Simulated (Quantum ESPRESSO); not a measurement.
# 1T-PtSe2, 2 layers, AA stacking, stepped through the share of short-range exact exchange, part 2 of 3

What law, if any, do the results for 1T-PtSe2, 2 layers, AA stacking follow against the share of short-range exact exchange?

Quantum ESPRESSO 7.5; plane-wave DFT, PBE, SG15 norm-conserving pseudopotentials.

So far. Step 2 (Variable-cell relaxation of the reference):  The last row is no step: it is a fresh SCF in the final cell with a new plane-wave basis, +0 meV from the row before.

**3. SCF with pw.x, 0**

The self-consistent run of this member.

Level of this step: plane-wave DFT, PBE, SG15 norm-conserving pseudopotentials (Quantum ESPRESSO 7.5).

The input, m0.scf.in:

```
&control
  prefix = 'm0.scf'
  outdir = './out'
  pseudo_dir = './pseudo'
  calculation = 'scf'
  tprnfor = .true.
/
&system
  ibrav = 0
  nat = 6
  ntyp = 2
  ecutwfc = 60
  ecutrho = 240
  occupations = 'fixed'
  nbnd = 33
/
&electrons
  conv_thr = 1e-08
  mixing_beta = 0.6
  electron_maxstep = 120
/
ATOMIC_SPECIES
  Se  78.9710  Se_ONCV_PBE-1.2.upf
  Pt  195.0840  Pt_ONCV_PBE-1.2.upf
CELL_PARAMETERS angstrom
  3.73626850300000 0.00000000000000 0.00000000000000
  -1.86813425200000 3.23570343900000 0.00000000000000
  0.00000000000000 0.00000000000000 22.73543559100000
ATOMIC_POSITIONS crystal
  Se  0.666666666700 0.333333333300 0.332943315700
  Pt  0.000000000000 0.000000000000 0.390978980400
  Se  0.333333333300 0.666666666700 0.447611010200
  Se  0.666666666700 0.333333333300 0.552388989800
  Pt  0.000000000000 0.000000000000 0.609021019600
  Se  0.333333333300 0.666666666700 0.667056684300
K_POINTS automatic
  9 9 1 0 0 0
```

The run is started by

```sh
OMP_NUM_THREADS=1 mpirun -n 8 pw.x -nk 4 -in m0.scf.in > m0.scf.out
```

Log:

```text
[banner, memory and clock lines left out]
Program PWSCF v.7.5 starts
[citation notice left out]

[...]
Message from routine setup:
[...]
bravais-lattice index     =            0
     lattice parameter (alat)  =       7.0605  a.u.
     unit-cell volume          =    1854.8409 (a.u.)^3
     number of atoms/cell      =            6
     number of atomic types    =            2
     number of electrons       =        60.00
     number of Kohn-Sham states=           33
     kinetic-energy cutoff     =      60.0000  Ry
     charge density cutoff     =     240.0000  Ry
     scf convergence threshold =      1.0E-08
     mixing beta               =       0.6000
     number of iterations used =            8  plain     mixing
     Exchange-correlation= PBE
                           (   1   4   3   4   0   0   0)

[...]
PseudoPot. # 1 for Se read from file:
     ./pseudo/Se_ONCV_PBE-1.2.upf
     Pseudo is Norm-conserving, Zval =  6.0
     Generated using ONCVPSP code by D. R. Hamann
     Using radial grid of  602 points,  6 beta functions with:
                l(1) =   0
                l(2) =   0
                l(3) =   1
                l(4) =   1
                l(5) =   2
                l(6) =   2

     PseudoPot. # 2 for Pt read from file:
     ./pseudo/Pt_ONCV_PBE-1.2.upf
     Pseudo is Norm-conserving, Zval = 18.0
     Generated using ONCVPSP code by D. R. Hamann
     Using radial grid of  602 points,  8 beta functions with:
                l(1) =   0
                l(2) =   0
                l(3) =   1
                l(4) =   1
                l(5) =   2
                l(6) =   2
                l(7) =   3
                l(8) =   3

     atomic species   valence    mass     pseudopotential
     Se                6.00    78.97100     Se( 1.00)
     Pt               18.00   195.08400     Pt( 1.00)

     12 Sym. Ops., with inversion, found

[...]
number of k points=    12
[...]
Dense  grid:   116509 G-vectors     FFT dimensions: (  36,  36, 216)

     Initial potential from superposition of free atoms

     starting charge      59.8744, renormalised to      60.0000

     negative rho (up, down):  1.626E-04 0.000E+00
     Starting wfcs are random

     per-process dynamical memory:    57.6 Mb

     Self-consistent Calculation

     iteration #  1     ecut=    60.00 Ry     beta= 0.60
     Davidson diagonalization with overlap
     ethr =  1.00E-02,  avg # of iterations = 12.2

     Threshold (ethr) on eigenvalues was too large:
     Diagonalizing with lowered threshold

     Davidson diagonalization with overlap
     ethr =  1.23E-04,  avg # of iterations =  6.8

     negative rho (up, down):  9.158E-06 0.000E+00

     total energy              =    -561.03662032 Ry
     estimated scf accuracy    <       0.06244225 Ry

     iteration #  2     ecut=    60.00 Ry     beta= 0.60
[...]
negative rho (up, down):  6.629E-06 0.000E+00

[...]
total energy              =    -561.01172836 Ry
     estimated scf accuracy    <       0.13300573 Ry

     iteration #  3     ecut=    60.00 Ry     beta= 0.60
[...]
negative rho (up, down):  8.115E-07 0.000E+00

[...]
total energy              =    -561.02851076 Ry
     estimated scf accuracy    <       0.15511917 Ry

     iteration #  4     ecut=    60.00 Ry     beta= 0.60
[...]
negative rho (up, down):  1.107E-07 0.000E+00

[...]
total energy              =    -561.04034900 Ry
     estimated scf accuracy    <       0.00802366 Ry

     iteration #  5     ecut=    60.00 Ry     beta= 0.60
[...]
total energy              =    -561.04218323 Ry
     estimated scf accuracy    <       0.00045256 Ry

     iteration #  6     ecut=    60.00 Ry     beta= 0.60
[...]
total energy              =    -561.04223835 Ry
     estimated scf accuracy    <       0.00009177 Ry

     iteration #  7     ecut=    60.00 Ry     beta= 0.60
[...]
total energy              =    -561.04225343 Ry
     estimated scf accuracy    <       0.00000302 Ry

     iteration #  8     ecut=    60.00 Ry     beta= 0.60
[...]
total energy              =    -561.04225417 Ry
     estimated scf accuracy    <       0.00000065 Ry

     iteration #  9     ecut=    60.00 Ry     beta= 0.60
[...]
total energy              =    -561.04225431 Ry
     estimated scf accuracy    <       0.00000008 Ry

     iteration # 10     ecut=    60.00 Ry     beta= 0.60
[...]
total energy              =    -561.04225432 Ry
     estimated scf accuracy    <       0.00000001 Ry

     iteration # 11     ecut=    60.00 Ry     beta= 0.60
[...]
End of self-consistent calculation

          k = 0.0000 0.0000 0.0000 ( 14523 PWs)   bands (ev):

   -97.2107 -97.2107 -51.3388 -51.3388 -51.3388 -51.3388 -51.2758 -51.2758
   -12.9920 -12.5242 -11.1869 -10.5787  -4.2650  -3.7628  -3.7628  -3.7230
    -3.7230  -3.2507  -1.4767  -1.4767  -1.4566  -1.4566  -0.2078   0.2112
     0.3687   1.0876   1.0876   1.3926   1.3926   2.0294   3.9994   3.9994
     4.5140

          k = 0.0000 0.1283 0.0000 ( 14577 PWs)   bands (ev):

   -97.2107 -97.2107 -51.3402 -51.3402 -51.3392 -51.3392 -51.2756 -51.2756
   -12.8621 -12.3963 -11.1700 -10.6132  -4.2119  -3.7755  -3.6991  -3.6903
    -3.6385  -3.1038  -1.7069  -1.6366  -1.5877  -1.5409  -0.3906  -0.2901
     0.4164   1.0007   1.0790   1.2498   1.4005   2.2940   3.4436   3.7416
     3.7924

[...]
highest occupied, lowest unoccupied level (ev):     2.2940    2.6562

!    total energy              =    -561.04225432 Ry
     estimated scf accuracy    <          4.1E-09 Ry

     The total energy is the sum of the following terms:
     one-electron contribution =   -2946.80041135 Ry
     hartree contribution      =    1472.06905058 Ry
     xc contribution           =     -62.96440430 Ry
     ewald contribution        =     976.65351075 Ry

     convergence has been achieved in  11 iterations

     Forces acting on atoms (cartesian axes, Ry/au):

     atom    1 type  1   force =     0.00000000    0.00000000   -0.00499539
     atom    2 type  2   force =     0.00000000   -0.00000000   -0.00449459
     atom    3 type  1   force =     0.00000000    0.00000000   -0.00115507
     atom    4 type  1   force =     0.00000000    0.00000000    0.00115507
     atom    5 type  2   force =     0.00000000   -0.00000000    0.00449459
     atom    6 type  1   force =     0.00000000    0.00000000    0.00499539

     Total force =     0.009643     Total SCF correction =     0.000236

[...]
```

Run time: 19 s. Hardware: 8 MPI ranks of Arm Neoverse V2, shared host; peak memory 0.87 GiB.

This step gave:

```
free energy                          : -7633.3687 eV
valence top, on the run's zero       : 2.294 eV
conduction bottom, on the run's zero : 2.656 eV
gap by band count                    : 0.3623 eV
```

**4. Electrostatic potential, 0**

plot_num = 11 writes the bare and Hartree potential, from which vacuum levels or, in a crystal, the mean potential are read.

The input, m0.pot.in:

```
&inputpp
  prefix = 'm0.scf'
  outdir = './out'
  filplot = 'm0.pot.dat'
  plot_num = 11
/
```

The run is started by

```sh
OMP_NUM_THREADS=1 mpirun -n 8 pp.x -in m0.pot.in > m0.pot.out
```

Log:

```text
[banner, memory and clock lines left out]
Program POST-PROC v.7.5 starts

          URL

     ./out/m0.scf.save/

     IMPORTANT: XC functional enforced from input :
     Exchange-correlation= PBE
                           (   1   4   3   4   0   0   0)
     Any further DFT definition will be discarded
     Please, verify this is what you really want

     Calling punch_plot, plot_num =  11
     Writing data to file  m0.pot.dat
     Message from routine chdens:
     namelist plot not found or invalid, exiting
```

Run time: 0.72 s. Hardware: 8 MPI ranks; peak memory 0.09 GiB; 4.9 s of CPU time.

This step gave:

| Quantity | Value |
| --- | --- |
| potential in the middle of the vacuum, over the valence top | 4.808 eV |

The potential energy, planar mean oscillates, so the rows of the table below give means over windows of 0.5 Å about each position, cut where the curve ends. Its maxima inside the range that stand out by 2 % of the span (Å: eV): 8.21: -8.21, 9.58: -8.83, 11.37: 2.20, 13.16: -8.83, 14.53: -8.21. Its minima: 7.58: -14.1, 8.84: -22.8, 10.10: -14.3, 12.63: -14.3, 13.89: -22.8, 15.16: -14.1.

Electrostatic potential energy of an electron; zero at the highest filled level of the SCF mesh. Potential energy, planar mean against z; means over each step:

```tsv
z (Å)	potential energy, planar mean (eV)
0.0	4.81
0.5	4.81
1.0	4.81
1.5	4.81
2.0	4.81
2.5	4.81
3.0	4.81
3.5	4.81
4.0	4.81
4.5	4.80
5.0	4.78
5.5	4.69
6.0	4.32
6.5	2.77
7.0	-3.36
7.5	-12.7
8.0	-9.98
8.5	-14.4
9.0	-20.6
9.5	-10.6
10.0	-12.8
10.5	-8.91
11.0	0.136
11.5	1.70
12.0	-3.90
12.5	-12.9
13.0	-10.4
13.5	-15.8
14.0	-19.8
14.5	-9.67
15.0	-12.6
15.5	-8.40
16.0	0.764
16.5	3.85
17.0	4.58
17.5	4.75
18.0	4.79
18.5	4.80
19.0	4.81
19.5	4.81
20.0	4.81
20.5	4.81
21.0	4.81
21.5	4.81
22.0	4.81
22.5	4.81
```

**5. Self-consistent run, 0.125**

Level of this step: plane-wave DFT, screened hybrid with 0.125 exact exchange, SG15 norm-conserving pseudopotentials (Quantum ESPRESSO 7.5). input_dft overrides the functional of the files.

m1.scf.in, as its differences from the input of step 3:

```diff
@@ -1,3 +1,3 @@
 &control
-  prefix = 'm0.scf'
+  prefix = 'm1.scf'
   outdir = './out'
@@ -15,2 +15,8 @@
   nbnd = 33
+  input_dft = 'hse'
+  exx_fraction = 0.125
+  nqx1 = 3
+  nqx2 = 3
+  nqx3 = 1
+  ecutfock = 60
 /
```

The run is started by

```sh
OMP_NUM_THREADS=1 mpirun -n 8 pw.x -nk 4 -in m1.scf.in > m1.scf.out
```

Log:

```text
[banner, memory and clock lines left out]
Program PWSCF v.7.5 starts
[...]
Message from routine setup:
[...]
number of electrons       =        60.00
     number of Kohn-Sham states=           33
     kinetic-energy cutoff     =      60.0000  Ry
     charge density cutoff     =     240.0000  Ry
[...]
number of k points=    12
[...]
Dense  grid:   116509 G-vectors     FFT dimensions: (  36,  36, 216)
[...]
negative rho (up, down):  1.626E-04 0.000E+00
     Starting wfcs are random
[...]
negative rho (up, down):  9.158E-06 0.000E+00
[...]
estimated scf accuracy    <       0.06244225 Ry
[...]
negative rho (up, down):  6.629E-06 0.000E+00
[...]
estimated scf accuracy    <       0.13300573 Ry
[...]
negative rho (up, down):  8.115E-07 0.000E+00
[...]
estimated scf accuracy    <       0.15511917 Ry
[...]
negative rho (up, down):  1.107E-07 0.000E+00
[...]
estimated scf accuracy    <       0.00802366 Ry
[...]
estimated scf accuracy    <       0.00045256 Ry
[...]
estimated scf accuracy    <       0.00009177 Ry
[...]
estimated scf accuracy    <       0.00000302 Ry
[...]
estimated scf accuracy    <       0.00000065 Ry
[...]
estimated scf accuracy    <       0.00000008 Ry
[...]
estimated scf accuracy    <       0.00000001 Ry
[...]
highest occupied, lowest unoccupied level (ev):     2.2940    2.6562
!    total energy              =    -561.04225432 Ry
     estimated scf accuracy    <          4.1E-09 Ry
     convergence has been achieved in  11 iterations
[...]
estimated scf accuracy    <       0.00033774 Ry
[...]
estimated scf accuracy    <       0.00019841 Ry
[...]
estimated scf accuracy    <       0.00049258 Ry
[...]
estimated scf accuracy    <       0.00016970 Ry
[...]
estimated scf accuracy    <       0.00000062 Ry
[...]
estimated scf accuracy    <       0.00000077 Ry
[...]
estimated scf accuracy    <       0.00000013 Ry
[...]
highest occupied, lowest unoccupied level (ev):     2.1219    2.6927
!    total energy              =    -560.96205177 Ry
     estimated scf accuracy    <          8.8E-09 Ry
     convergence has been achieved in   8 iterations
[...]
estimated scf accuracy    <       0.00001172 Ry
[...]
estimated scf accuracy    <       0.00002442 Ry
[...]
estimated scf accuracy    <       0.00000476 Ry
[...]
estimated scf accuracy    <       0.00000411 Ry
[...]
estimated scf accuracy    <       0.00000004 Ry
[...]
estimated scf accuracy    <       0.00000002 Ry
[...]
highest occupied, lowest unoccupied level (ev):     2.1185    2.7015
!    total energy              =    -560.96235082 Ry
     estimated scf accuracy    <          1.2E-09 Ry
     convergence has been achieved in   7 iterations
[...]
estimated scf accuracy    <       0.00000064 Ry
[...]
estimated scf accuracy    <       0.00000166 Ry
[...]
estimated scf accuracy    <       0.00000037 Ry
[...]
estimated scf accuracy    <       0.00000007 Ry
[...]
highest occupied, lowest unoccupied level (ev):     2.1181    2.7026
!    total energy              =    -560.96236035 Ry
     estimated scf accuracy    <          1.9E-09 Ry
     convergence has been achieved in   5 iterations
[...]
estimated scf accuracy    <       0.00000017 Ry
[...]
estimated scf accuracy    <       0.00000357 Ry
[...]
highest occupied, lowest unoccupied level (ev):     2.1180    2.7027
!    total energy              =    -560.96236094 Ry
     estimated scf accuracy    <          2.5E-09 Ry
     convergence has been achieved in   3 iterations
[...]
estimated scf accuracy    <       0.00000004 Ry
[...]
estimated scf accuracy    <       0.00000035 Ry
[...]
estimated scf accuracy    <       0.00000005 Ry
[...]
highest occupied, lowest unoccupied level (ev):     2.1181    2.7028
!    total energy              =    -560.96236100 Ry
     estimated scf accuracy    <          2.0E-10 Ry
     convergence has been achieved in   4 iterations
[...]
!!   total energy              =    -560.96236100 Ry
[...]
Total force =     0.015671     Total SCF correction =     0.000123
[...]
```

The job ended after 2.3 min (8 MPI ranks; peak memory 7.9 GiB).

Read from the output:

```
free energy                          : -7632.2817 eV
valence top, on the run's zero       : 2.118 eV
conduction bottom, on the run's zero : 2.703 eV
gap by band count                    : 0.5848 eV
```

**6. Self-consistent run, 0.25**

Level of this step: plane-wave DFT, HSE06, SG15 norm-conserving pseudopotentials (Quantum ESPRESSO 7.5). input_dft overrides the functional of the files.

m2.scf.in, as its differences from the input of step 5:

```diff
@@ -1,3 +1,3 @@
 &control
-  prefix = 'm1.scf'
+  prefix = 'm2.scf'
   outdir = './out'
@@ -16,3 +16,3 @@
   input_dft = 'hse'
-  exx_fraction = 0.125
+  exx_fraction = 0.25
   nqx1 = 3
```

The run is started by

```sh
OMP_NUM_THREADS=1 mpirun -n 8 pw.x -nk 4 -in m2.scf.in > m2.scf.out
```

Log:

```text
[banner, memory and clock lines left out]
Program PWSCF v.7.5 starts
[...]
Message from routine setup:
[...]
number of electrons       =        60.00
     number of Kohn-Sham states=           33
     kinetic-energy cutoff     =      60.0000  Ry
     charge density cutoff     =     240.0000  Ry
[...]
number of k points=    12
[...]
Dense  grid:   116509 G-vectors     FFT dimensions: (  36,  36, 216)
[...]
negative rho (up, down):  1.626E-04 0.000E+00
     Starting wfcs are random
[...]
negative rho (up, down):  9.158E-06 0.000E+00
[...]
estimated scf accuracy    <       0.06244225 Ry
[...]
negative rho (up, down):  6.629E-06 0.000E+00
[...]
estimated scf accuracy    <       0.13300573 Ry
[...]
negative rho (up, down):  8.115E-07 0.000E+00
[...]
estimated scf accuracy    <       0.15511917 Ry
[...]
negative rho (up, down):  1.107E-07 0.000E+00
[...]
estimated scf accuracy    <       0.00802366 Ry
[...]
estimated scf accuracy    <       0.00045256 Ry
[...]
estimated scf accuracy    <       0.00009177 Ry
[...]
estimated scf accuracy    <       0.00000302 Ry
[...]
estimated scf accuracy    <       0.00000065 Ry
[...]
estimated scf accuracy    <       0.00000008 Ry
[...]
estimated scf accuracy    <       0.00000001 Ry
[...]
highest occupied, lowest unoccupied level (ev):     2.2940    2.6562
!    total energy              =    -561.04225432 Ry
     estimated scf accuracy    <          4.1E-09 Ry
     convergence has been achieved in  11 iterations
[...]
estimated scf accuracy    <       0.00115585 Ry
[...]
estimated scf accuracy    <       0.00000007 Ry
[...]
highest occupied, lowest unoccupied level (ev):     1.9334    2.7702
!    total energy              =    -560.88799943 Ry
     estimated scf accuracy    <          6.5E-09 Ry
     convergence has been achieved in   4 iterations
[...]
estimated scf accuracy    <       0.00000005 Ry
[...]
estimated scf accuracy    <       0.00000056 Ry
[...]
highest occupied, lowest unoccupied level (ev):     1.9333    2.7703
!    total energy              =    -560.88800006 Ry
     estimated scf accuracy    <          5.8E-09 Ry
     convergence has been achieved in   3 iterations
[...]
estimated scf accuracy    <       0.00000008 Ry
[...]
estimated scf accuracy    <       0.00000113 Ry
[...]
estimated scf accuracy    <       0.00000001 Ry
[...]
highest occupied, lowest unoccupied level (ev):     1.9333    2.7703
!    total energy              =    -560.88800021 Ry
     estimated scf accuracy    <          9.2E-11 Ry
     convergence has been achieved in   4 iterations
[...]
highest occupied, lowest unoccupied level (ev):     1.9333    2.7703
!    total energy              =    -560.88800025 Ry
     estimated scf accuracy    <          4.4E-09 Ry
     convergence has been achieved in   1 iterations
[...]
!!   total energy              =    -560.88800026 Ry
[...]
Total force =     0.030862     Total SCF correction =     0.000467
[...]
```

Elapsed: 3.3 min, on 8 MPI ranks; peak memory 7.9 GiB.

Numbers from this step:

| Item | Value |
| --- | --- |
| free energy | -7631.2700 eV |
| valence top, on the run's zero | 1.933 eV |
| conduction bottom, on the run's zero | 2.770 eV |
| gap by band count | 0.8370 eV |

[end of part 2 of 3]

[Logs are printed without paths, hosts, clocks, repeated set-up lines and the standing remarks that a program may print on its own settings, such as how far it seeks lower states.]

[Hosts, paths, dates, database ids (printed as entryN), source tags and the programs' standing remarks are cut or masked in the printed files.]

[Maps of the electrostatic potential energy from the unnamed code leave out the sawtooth potential of an applied field or a dipole correction, so their vacuum need not be flat; planar profiles and work functions include it.]
